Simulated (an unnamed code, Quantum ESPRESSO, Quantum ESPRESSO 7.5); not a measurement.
## STM maps of InP(110), 5 layers

Aim: filled- and empty-state images of InP(110), 5 layers in the Tersoff-Hamann picture.

Main program and level: Quantum ESPRESSO 7.5; plane-wave DFT, PBE, GBRV ultrasoft pseudopotentials (geometry and cross-check by the unnamed code with PAW datasets; geometry under PBE).

### Step 1. The starting structure

The cell holds 10 atoms: 5 In and 5 P. Cell: a = 5.960 Å, b = 4.214 Å, c = 24.429 Å, α = 90.0°, β = 90.0°, γ = 90.0°. It derives from InP. Vacuum lies along c.

### Step 2. Geometry from the unnamed code

The geometry comes first, from a plane-wave PAW code, so that the later runs on this slab share one structure.

Input file input.yaml:

```yaml
crystal:
  lattice:
    - [5.96, 0.0, 0.0]
    - [0.0, 4.2143564159, 0.0]
    - [0.0, 0.0, 24.4287128317]
  atoms:
    - { symbol: In, position: [0.0, 0.0, 0.3274834845] }
    - { symbol: P, position: [0.25, 0.5, 0.3274834845] }
    - { symbol: In, position: [0.5, 0.5, 0.4137417423] }
    - { symbol: P, position: [0.75, 0.0, 0.4137417423] }
    - { symbol: In, position: [0.0, 0.0, 0.5] }
    - { symbol: P, position: [0.25, 0.5, 0.5] }
    - { symbol: In, position: [0.5, 0.5, 0.5862582577] }
    - { symbol: P, position: [0.75, 0.0, 0.5862582577] }
    - { symbol: In, position: [0.0, 0.0, 0.6725165155] }
    - { symbol: P, position: [0.25, 0.5, 0.6725165155] }
kpoints:
  mp_grid: { grid: [4, 6, 1] }
hamiltonian:
  xc: pbe
scf:
  occupations: { method: fermi_dirac, width: 0.05 }
  convergence: { dr2_threshold: 1.0e-08 }
relax:
  f_tol: 0.02
  constraints: [{ sites: [4, 5] }]
output:
  write_potential: true
  write_density: true
  volumetric_format: npy
```

Run with:

```
dft run input.yaml --threads 4 --pin off --max-ram 8192MiB --backend cpu --events-out ev --progress --plain --runs-dir out
```

Numbers of over 12 decimals in the logs are rounded to 6 here.

Output:

```text
Engine: dft, aarch64-unknown-linux-gnu
Pseudopotentials: kind: paw
Pseudopotential: In, paw, valence charge 13, recommended cutoff 420 eV (normal), In.paw
Pseudopotential: P, paw, valence charge 5, recommended cutoff 420 eV (normal), P.paw
Functional definition: PBE
  parameter kappa = 0.804
  parameter beta = 0.066725
  exchange = pbe_x(kappa = kappa, mu = beta*pi^2/3)
  correlation = pbe_c(beta = beta)
Crystal: 10 atoms, lattice volume = 613.590 Å³
Basis set: ecut = 420 eV, 11905 PW (Γ), exchange–correlation on 80×60×360 points (8 copies of the dense FFT grid, shifted against one another)
Bands: 55, of which v1, the nominal top of the filled ones, is band 45 counted from 1 (44 counted from 0)
Symmetry: 4 space group operations
Space group: Pmm2 (ITA 25), of the structure as read, at distance tolerance 8.5e-5 Å
k-points: 12 of 24 (time reversal used)
Non-local potential: In, projectors of the file, l = 0: 2, l = 1: 2, l = 2: 2, l = 3: 2
Non-local potential: P, projectors of the file, l = 0: 2, l = 1: 2, l = 2: 2
PAW form: soft (Blöchl's): semilocal exchange-correlation on the pseudo side does not see the compensation charge
PAW one-centre angular grid: In, 590 points (default); XC on 64 Gauss nodes
PAW one-centre angular grid: P, 110 points (default); XC on 64 Gauss nodes
Initial density: superposition of atomic densities (neutral atoms: chi_scale 0, normalization atom), corrected by the library's trained network
Initial wavefunctions: pseudopotential atomic-orbital guess
Functional: x = pbe(κ = 0.804, μ = 0.219515), c = pbe(β = 0.066725)
SCF iter   1: F=—  HF=-31766.996238 eV  |F-HF|=—  |Δ(HF+E_count)|=         —  Δρ=1.79e-3  dr2=6.53e-2  ethr=1.77e-3  ⟨swp⟩=9.3  Hψ=3083  notcnv=0  defer=16
preconditioner: auto → LDOS  [insulator: Δε(μ)=0.336 eV  Ē_g=12.690 eV  σ=0.050 eV  W_gap=0.90  n_scr=82 (ndim 8)  ℏωp=14.2 eV  f_vac=0.519  D(μ)=0.42/eV (n_scr^D=2)  ε∞_Penn≈2.3  β→1.0]
SCF iter   2: F=—  HF=-31766.992927 eV  |F-HF|=—  |Δ(HF+E_count)|=   3.31e-3  Δρ=1.20e-3  dr2=2.40e-2  ethr=7.26e-5  ⟨swp⟩=3.1  Hψ=1484  notcnv=0  defer=30
SCF iter   3: F=—  HF=-31766.987917 eV  |F-HF|=—  |Δ(HF+E_count)|=   5.01e-3  Δρ=3.43e-4  dr2=1.70e-3  ethr=2.66e-5  ⟨swp⟩=2.0  Hψ=1241  notcnv=0  defer=30
SCF iter   4: F=—  HF=-31766.987519 eV  |F-HF|=—  |Δ(HF+E_count)|=   3.98e-4  Δρ=8.91e-5  dr2=1.46e-4  ethr=1.89e-6  ⟨swp⟩=2.4  Hψ=1195  notcnv=0  defer=30
SCF iter   5: F=—  HF=-31766.987504 eV  |F-HF|=—  |Δ(HF+E_count)|=   1.50e-5  Δρ=3.02e-5  dr2=9.01e-6  ethr=1.63e-7  ⟨swp⟩=3.9  Hψ=1536  notcnv=0  defer=30
SCF iter   6: F=—  HF=-31766.987525 eV  |F-HF|=—  |Δ(HF+E_count)|=   2.14e-5  Δρ=9.92e-6  dr2=6.91e-7  ethr=1.00e-8  ⟨swp⟩=2.0  Hψ=1123  notcnv=0  defer=30
SCF iter   7: F=—  HF=-31766.987527 eV  |F-HF|=—  |Δ(HF+E_count)|=   1.56e-6  Δρ=2.99e-6  dr2=7.26e-8  ethr=7.68e-10  ⟨swp⟩=2.1  Hψ=1164  notcnv=0  defer=30
SCF iter   8: F=-31766.987527 eV  HF=-31766.987527 eV  |F-HF|=1.39e-8  |Δ(HF+E_count)|=   1.74e-7  Δρ=8.93e-7  dr2=7.76e-9  ethr=1.11e-11  ⟨swp⟩=10.3  Hψ=4905  notcnv=0
SCF 1 converged in 8 iterations: F = -31766.987527 eV  dr2 = 7.76e-9
  greatest PAW one-centre occupation: 0.982 electrons in one spin orbital (limit 2), on the In atom at site 8 (counted from 0), in its partial waves of l = 2
relax step   1: F+E_penalty+E_count = -31766.98752701 eV  Δ(F+E_penalty+E_count) = +0.000e0 eV  max|allowed force component| = 1.091e0 eV/Å  Δτ_max = 0.0000 Å  (8 SCF iters, accepted)
Initial density: handed on by an earlier stage of this run
Initial wavefunctions: those handed on with the density
iter 1 solved again at ethr=1.07e-4 eV; its pass at ethr=3.10e-3 eV (dr2=9.60e-2 eV) is discarded
SCF iter   1: F=—  HF=-31767.792819 eV  |F-HF|=—  |Δ(HF+E_count)|=         —  Δρ=4.59e-3  dr2=9.62e-2  ethr=1.07e-4  ⟨swp⟩=1.8  Hψ=3039  notcnv=0  defer=23
preconditioner: auto → Resta (q_TF=auto, 1.981 Å⁻¹)  ε∞=2.2  [insulator: Δε(μ)=0.728 eV  Ē_g=12.752 eV  σ=0.050 eV  W_gap=1.00  n_scr=82 (ndim 8)  ℏωp=14.2 eV  f_vac=0.526  D(μ)=0.00/eV (n_scr^D=0)  ε∞_Penn≈2.2  vacuum switching on, ρ_ref=1.2e-2 e/Å³]
SCF iter   2: F=—  HF=-31767.769362 eV  |F-HF|=—  |Δ(HF+E_count)|=   2.35e-2  Δρ=2.11e-3  dr2=1.90e-2  ethr=1.07e-4  ⟨swp⟩=2.8  Hψ=1098  notcnv=0  defer=23
SCF iter   3: F=—  HF=-31767.766193 eV  |F-HF|=—  |Δ(HF+E_count)|=   3.17e-3  Δρ=4.45e-4  dr2=3.51e-3  ethr=2.11e-5  ⟨swp⟩=2.4  Hψ=1105  notcnv=0  defer=23
SCF iter   4: F=—  HF=-31767.765899 eV  |F-HF|=—  |Δ(HF+E_count)|=   2.94e-4  Δρ=1.57e-4  dr2=1.08e-3  ethr=3.90e-6  ⟨swp⟩=2.3  Hψ=857  notcnv=0  defer=23
SCF iter   5: F=—  HF=-31767.765799 eV  |F-HF|=—  |Δ(HF+E_count)|=   9.99e-5  Δρ=7.76e-5  dr2=7.94e-5  ethr=1.20e-6  ⟨swp⟩=2.0  Hψ=755  notcnv=0  defer=23
SCF iter   6: F=—  HF=-31767.765801 eV  |F-HF|=—  |Δ(HF+E_count)|=   1.30e-6  Δρ=3.21e-5  dr2=5.98e-6  ethr=8.83e-8  ⟨swp⟩=2.4  Hψ=891  notcnv=0  defer=23
SCF iter   7: F=—  HF=-31767.765847 eV  |F-HF|=—  |Δ(HF+E_count)|=   4.63e-5  Δρ=9.36e-6  dr2=7.07e-7  ethr=6.65e-9  ⟨swp⟩=2.0  Hψ=1149  notcnv=0  defer=24
SCF iter   8: F=—  HF=-31767.765847 eV  |F-HF|=—  |Δ(HF+E_count)|=   4.81e-7  Δρ=2.04e-6  dr2=3.92e-8  ethr=7.85e-10  ⟨swp⟩=2.0  Hψ=958  notcnv=0  defer=24
SCF iter   9: F=-31767.765847 eV  HF=-31767.765847 eV  |F-HF|=5.24e-10  |Δ(HF+E_count)|=   4.18e-8  Δρ=6.57e-7  dr2=4.12e-9  ethr=1.11e-11  ⟨swp⟩=9.9  Hψ=4722  notcnv=0
SCF 2 converged in 9 iterations: F = -31767.765847 eV  dr2 = 4.12e-9
  greatest PAW one-centre occupation: 0.982 electrons in one spin orbital (limit 2), on the In atom at site 0 (counted from 0), in its partial waves of l = 2
relax step   2: F+E_penalty+E_count = -31767.76584748 eV  Δ(F+E_penalty+E_count) = -7.783e-1 eV  max|allowed force component| = 7.913e-1 eV/Å  Δτ_max = 0.1949 Å  (9 SCF iters, accepted)
SCF iter   1: F=—  HF=-31768.115929 eV  |F-HF|=—  |Δ(HF+E_count)|=         —  Δρ=4.21e-3  dr2=7.23e-2  ethr=7.98e-4  ⟨swp⟩=7.2  Hψ=2474  notcnv=0  defer=21
preconditioner: auto → Resta (q_TF=auto, 1.981 Å⁻¹)  ε∞=2.2  [insulator: Δε(μ)=0.948 eV  Ē_g=12.772 eV  σ=0.050 eV  W_gap=1.00  n_scr=82 (ndim 8)  ℏωp=14.2 eV  f_vac=0.531  D(μ)=0.00/eV (n_scr^D=0)  ε∞_Penn≈2.2  vacuum switching on, ρ_ref=1.2e-2 e/Å³]
SCF iter   2: F=—  HF=-31768.099969 eV  |F-HF|=—  |Δ(HF+E_count)|=   1.60e-2  Δρ=1.79e-3  dr2=1.93e-2  ethr=8.03e-5  ⟨swp⟩=2.0  Hψ=1391  notcnv=0  defer=32
SCF iter   3: F=—  HF=-31768.099524 eV  |F-HF|=—  |Δ(HF+E_count)|=   4.45e-4  Δρ=7.16e-4  dr2=1.74e-2  ethr=2.14e-5  ⟨swp⟩=2.2  Hψ=859  notcnv=0  defer=32
SCF iter   4: F=—  HF=-31768.097485 eV  |F-HF|=—  |Δ(HF+E_count)|=   2.04e-3  Δρ=2.26e-4  dr2=9.84e-4  ethr=1.93e-5  ⟨swp⟩=2.0  Hψ=753  notcnv=0  defer=32
SCF iter   5: F=—  HF=-31768.097486 eV  |F-HF|=—  |Δ(HF+E_count)|=   5.32e-7  Δρ=8.17e-5  dr2=4.70e-5  ethr=1.09e-6  ⟨swp⟩=2.5  Hψ=768  notcnv=0  defer=32
SCF iter   6: F=—  HF=-31768.097505 eV  |F-HF|=—  |Δ(HF+E_count)|=   1.89e-5  Δρ=3.19e-5  dr2=8.67e-6  ethr=5.22e-8  ⟨swp⟩=2.7  Hψ=1220  notcnv=0  defer=32
SCF iter   7: F=—  HF=-31768.097552 eV  |F-HF|=—  |Δ(HF+E_count)|=   4.74e-5  Δρ=6.10e-6  dr2=3.49e-7  ethr=9.64e-9  ⟨swp⟩=2.1  Hψ=1075  notcnv=0  defer=32
SCF iter   8: F=—  HF=-31768.097552 eV  |F-HF|=—  |Δ(HF+E_count)|=   1.85e-7  Δρ=2.04e-6  dr2=2.76e-8  ethr=3.87e-10  ⟨swp⟩=2.7  Hψ=1219  notcnv=0  defer=32
SCF iter   9: F=-31768.097552 eV  HF=-31768.097552 eV  |F-HF|=1.04e-9  |Δ(HF+E_count)|=   2.51e-8  Δρ=5.61e-7  dr2=3.36e-9  ethr=1.11e-11  ⟨swp⟩=9.8  Hψ=4687  notcnv=0
SCF 3 converged in 9 iterations: F = -31768.097552 eV  dr2 = 3.36e-9
relax step   3: F+E_penalty+E_count = -31768.09755249 eV  Δ(F+E_penalty+E_count) = -3.317e-1 eV  max|allowed force component| = 3.393e-1 eV/Å  Δτ_max = 0.1948 Å  (9 SCF iters, accepted)
[...]
relax step   4: F+E_penalty+E_count = -31768.17380984 eV  Δ(F+E_penalty+E_count) = -7.626e-2 eV  max|allowed force component| = 6.068e-2 eV/Å  Δτ_max = 0.2000 Å  (9 SCF iters, accepted)
[...]
relax step   5: F+E_penalty+E_count = -31768.17599299 eV  Δ(F+E_penalty+E_count) = -2.183e-3 eV  max|allowed force component| = 3.533e-2 eV/Å  Δτ_max = 0.0253 Å  (8 SCF iters, accepted)
SCF iter   1: F=—  HF=-31768.176312 eV  |F-HF|=—  |Δ(HF+E_count)|=         —  Δρ=1.36e-4  dr2=2.32e-4  ethr=8.15e-7  ⟨swp⟩=3.2  Hψ=1694  notcnv=0  defer=30
preconditioner: auto → Resta (q_TF=auto, 1.981 Å⁻¹)  ε∞=2.2  [insulator: Δε(μ)=1.066 eV  Ē_g=12.797 eV  σ=0.050 eV  W_gap=1.00  n_scr=82 (ndim 8)  ℏωp=14.2 eV  f_vac=0.534  D(μ)=0.00/eV (n_scr^D=0)  ε∞_Penn≈2.2  vacuum switching on, ρ_ref=1.2e-2 e/Å³]
SCF iter   2: F=—  HF=-31768.176284 eV  |F-HF|=—  |Δ(HF+E_count)|=   2.71e-5  Δρ=8.60e-5  dr2=1.03e-4  ethr=2.58e-7  ⟨swp⟩=2.0  Hψ=871  notcnv=0  defer=30
SCF iter   3: F=—  HF=-31768.176275 eV  |F-HF|=—  |Δ(HF+E_count)|=   9.42e-6  Δρ=4.40e-5  dr2=1.70e-5  ethr=1.14e-7  ⟨swp⟩=2.0  Hψ=743  notcnv=0  defer=30
SCF iter   4: F=—  HF=-31768.176261 eV  |F-HF|=—  |Δ(HF+E_count)|=   1.44e-5  Δρ=1.86e-5  dr2=1.68e-6  ethr=1.89e-8  ⟨swp⟩=2.0  Hψ=757  notcnv=0  defer=30
SCF iter   5: F=—  HF=-31768.176308 eV  |F-HF|=—  |Δ(HF+E_count)|=   4.77e-5  Δρ=4.08e-6  dr2=9.11e-8  ethr=1.86e-9  ⟨swp⟩=2.1  Hψ=896  notcnv=0  defer=30
SCF iter   6: F=-31768.176308 eV  HF=-31768.176308 eV  |F-HF|=1.33e-9  |Δ(HF+E_count)|=   2.54e-8  Δρ=9.38e-7  dr2=7.47e-9  ethr=1.11e-11  ⟨swp⟩=8.2  Hψ=5159  notcnv=0
SCF 6 converged in 6 iterations: F = -31768.176308 eV  dr2 = 7.47e-9
relax step   6: F+E_penalty+E_count = -31768.17630828 eV  Δ(F+E_penalty+E_count) = -3.153e-4 eV  max|allowed force component| = 5.083e-3 eV/Å  Δτ_max = 0.0049 Å  (6 SCF iters, accepted)
NSCF: frozen V_eff on 12 k-points
the band table was solved once a step of the walk had ended and its energy, with any forces and stress, was formed, with the checks that follow a solve (3617 applications of the Hamiltonian). They found nothing against the state; the energy, forces and stress were not computed again (output.eigenvalues in the input reference)
WARN: The output density's exchange-correlation potential varies sharply where the density is thin. Do not read a vacuum level from v_tot or v_xc, or from such a field of the output density. On a cell that repeats whose density bears no net charge and no dipole along the vacuum's axis use v_es (v_loc + v_h of the components); under efield.dipole_correction with no amplitude use v_es + v_field, which holds any externa [...]
SCF converged after 6 iterations
Free energy (F): -31768.176308 eV
Harris-Foulkes:  -31768.176308 eV  (|F-HF|=1.33e-9)
Internal energy: -31768.176306 eV  (E = F + TS)
E sigma→0 (E₀):  -31768.176307 eV
Entropy (-TS):   -0.000002 eV (-0.000 meV/atom)
Fermi energy:    0.303228 eV
--- Per-component energies (eV) ---
  E_band       = -890.851190
  E_kinetic    = 1555.500157
  E_local      = -48609.838955  (includes V_loc(G=0)·N_el)
  E_nonlocal   = 2005.791597
  E_hartree    = 23253.380570
  E_xc         = -1377.941723
  E_vxc        = -792.158407  (∫ρ·V_xc dr)
  E_paw        = -23622.885610  (= ΣΔE_a)
  E_vpaw       = -1556.902190  (= ΣTr[D̂ρ^β])
  E_aug_tail   = 0.000144  (compensation charges beyond the density's cutoff)
  E_ewald      = 15027.817514
  E_smearing   = -0.000002  (= −TS)
  E_closure    = -0.000000  (closes the sum)
  Σ components = -31768.176308   (vs F -31768.176308, Δ=0.00e0)
--- Forces (eV/Å), atoms counted from 1 ---
  atom   1  In     0.00329072     0.00000000    -0.00340754
  atom   2  P     -0.00039601     0.00000000     0.00503969
  atom   3  In    -0.00407056     0.00000000    -0.00508335
  atom   4  P      0.00192179     0.00000000     0.00130897
  atom   5  In    -0.13161825     0.00000000     0.00000000
  atom   6  P      0.13013599     0.00000000    -0.00000000
  atom   7  In    -0.00407056     0.00000000     0.00508335
  atom   8  P      0.00192179     0.00000000    -0.00130897
  atom   9  In     0.00329072     0.00000000     0.00340754
  atom  10  P     -0.00039601     0.00000000    -0.00503969
  max |Σ_I F_I| component: 9.62e-6 eV/Å
--- Band table (eV; the first three rows and the last of 12) ---
  k-point 0: bands = [... 41 lower, -0.5894, -0.5478, -0.4735, -0.2296, 0.8393, 1.7200, 1.7257, 2.1357, ... 6 higher]
  k-point 1: bands = [... 41 lower, -1.2546, -1.0962, -0.6634, -0.5525, 1.6206, 2.0375, 2.2933, 2.5331, ... 6 higher]
  k-point 2: bands = [... 41 lower, -1.6200, -1.4091, -1.1147, -0.7057, 1.4903, 1.6352, 2.2459, 2.3101, ... 6 higher]
  k-point 11: bands = [... 41 lower, -1.6667, -1.3204, -0.8360, -0.7185, 1.0760, 2.0472, 2.1082, 2.8474, ... 6 higher]
--- Relaxed structure (6 steps of the walk, 6 accepted, 0 SCFs on fresh bases) ---
  F+E_penalty+E_count = -31768.17630828 eV   max|allowed force component| = 5.083e-3 eV/Å
  atoms:
    - { symbol: In, position: [0.065443, 0.0, 0.345447] }
    - { symbol: P, position: [0.275974, 0.500000, 0.318594] }
    - { symbol: In, position: [0.492998, 0.500000, 0.410805] }
    - { symbol: P, position: [0.743920, 0, 0.414189] }
    - { symbol: In, position: [0.0, 0.0, 0.5] }
    - { symbol: P, position: [0.250000, 0.500000, 0.5] }
    - { symbol: In, position: [0.492998, 0.500000, 0.589195] }
    - { symbol: P, position: [0.743920, 0.0, 0.585811] }
    - { symbol: In, position: [0.065443, 0, 0.654553] }
    - { symbol: P, position: [0.275974, 0.500000, 0.681406] }
```

Run time: 46 s. Hardware: 4 threads of Arm Neoverse V2, shared host; peak memory 1.1 GiB.

The steps of the relaxation:

```tsv
step	energy less that of the first step (eV)	largest force component (eV/Å)
1	0.0000	1.0907
2	-0.7783	0.7913
3	-1.1100	0.3393
4	-1.1863	0.0607
5	-1.1885	0.0353
6	-1.1888	0.0051
```

The atoms that moved most (Å):

```tsv
atom	dx	dy	dz	length
In9	0.390	0.000	-0.439	0.587
In1	0.390	0.000	0.439	0.587
P2	0.155	0.000	-0.217	0.267
P10	0.155	0.000	0.217	0.267
In7	-0.042	0.000	0.072	0.083
In3	-0.042	0.000	-0.072	0.083
P4	-0.036	0.000	0.011	0.038
P8	-0.036	0.000	-0.011	0.038
```

The relaxation lowers the energy by 119 meV an atom. Held were the atoms numbered 5 and 6; the forces quoted are those on the free ones.

Numbers from this step:

- free energy: -31768.1763 eV
- Fermi energy: 0.3032 eV
- gap by band count: 1.069 eV
- symmetry operations: 4

(Part 1 of 5 ends here.)

[Logs are printed without paths, hosts, clocks, repeated set-up lines and the standing remarks that a program may print on its own settings, such as how far it seeks lower states.]

[Hosts, paths, dates, database ids (printed as entryN), source tags and the programs' standing remarks are cut or masked in the printed files.]

[Maps of the electrostatic potential energy from the unnamed code leave out the sawtooth potential of an applied field or a dipole correction, so their vacuum need not be flat; planar profiles and work functions include it.]
